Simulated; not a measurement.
Entries from a set of simulations; values are calculated unless marked as measured.

**3-layer 1T-BiTeBr (AA) in a perpendicular field**

The cell holds 9 atoms: 3 Br, 3 Bi and 3 Te. Its edges and angles: a = 4.280 Å, b = 4.280 Å, c = 34.685 Å, α = 90.0°, β = 90.0°, γ = 120.0°. Regions: layer 1: 1T-BiTeBr, 3 atoms (1 Br, 1 Bi and 1 Te); layer 2: 1T-BiTeBr, 3 atoms (1 Br, 1 Bi and 1 Te); layer 3: 1T-BiTeBr, 3 atoms (1 Br, 1 Bi and 1 Te). Vacuum lies along c.

| Property | Result |
| --- | --- |
| method | plane-wave DFT, PBE-D3(BJ), built-in PAW (and 4 further levels or steps) |
| program | unnamed code |
| settings of one run | cutoff 420 eV, 12×12×1 k-mesh, smearing width 0.02585 eV, 3 layers, stack 3-layer 1T-BiTeBr (AA), PAW set soft 2 |
| cost | 13 runs, 24 min in all on 4 threads of Intel Xeon Platinum 8375C at 2.90GHz (Ice Lake), shared host (the runs of this entry) |
| notes | The program’s warnings: xc potential rough in thin density. Semilocal functionals give gaps that are too small, and excitons are not included. The field series itself is without spin-orbit coupling. |
| gap without field | 0.301 eV |
| ionisation energy, upper face | 4.23 eV |
| electron affinity, upper face | 3.93 eV |
| step between the vacuum levels | -2.26 eV |
| equivalent conductor thickness, atoms held | 17.1 Å |
| equivalent conductor thickness, atoms relaxed | 17.5 Å |
| largest split over 2k that stays linear in k at 0 V/Å | 1.33 eV Å |
| largest split over 2k that stays linear in k at 0.2 V/Å | 2.06 eV Å |

The induced dipole equals that of a perfect conductor 17.12 Å thick, while the outer atoms lie 16.68 Å apart; an out-of-plane ε follows only once a thickness t is chosen, by 1 − 1/ε = 17.12 Å / t. The two faces differ: the vacuum level above lies 2.26 eV lower than the one below.

[Hosts, paths, dates, database ids (printed as entryN), source tags and the programs' standing remarks are cut or masked in the printed files.]

[Maps of the electrostatic potential energy from the program leave out the sawtooth potential of an applied field or a dipole correction, so their vacuum need not be flat; planar profiles and work functions include it.]
